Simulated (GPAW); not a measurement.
Records of electronic-structure calculations.

```cif
data_limo4
_symmetry_space_group_name_H-M 'P 1'
_symmetry_Int_Tables_number 1
_cell_length_a 2.7280
_cell_length_b 2.7280
_cell_length_c 23.6432
_cell_angle_alpha 90.000
_cell_angle_beta 90.000
_cell_angle_gamma 70.529
_cell_volume 165.89
loop_
_atom_site_label
_atom_site_type_symbol
_atom_site_fract_x
_atom_site_fract_y
_atom_site_fract_z
_atom_site_occupancy
Mo1 Mo 0.00000 0.00000 0.29607 1
Mo2 Mo 0.50000 0.50000 0.39028 1
Mo3 Mo 0.00000 0.00000 0.48491 1
Mo4 Mo 0.50000 0.50000 0.57700 1
Li5 Li 0.50000 0.50000 0.69013 1
_calc_subject 'Li/Mo(110): work function by functional and basis'
_calc_method 'GPAW, PAW setups; slab in vacuum (and 2 further levels or steps)'
_calc_program 'GPAW 26.7.0'
_calc_settings_of_one_run 'mode pw, cutoff 400 eV, PBE, k mesh (12, 12), fermi-dirac smearing, smearing width 0.1 eV, nbands 300, dipole on, probe 4.8 Å'
_calc_cost '9 runs, 3.5 h in all on 1 thread of Arm Neoverse V2, shared host (the runs of this entry)'
_calc_notes 'The in-plane lattice was kept as typed, which isn’t the functional’s own and leaves some strain; spin-orbit coupling and temperature are left out.'
_calc_work_function_upper_and_lower_face '3.815 and 4.667 eV'
_calc_dipole_along_the_normal '0.0330 e Å'
```

[Logs are printed without paths, hosts, clocks, repeated set-up lines and the standing remarks that a program may print on its own settings, such as how far it seeks lower states.]

[Hosts, paths, dates, database ids (printed as entryN), source tags and the programs' standing remarks are cut or masked in the printed files.]
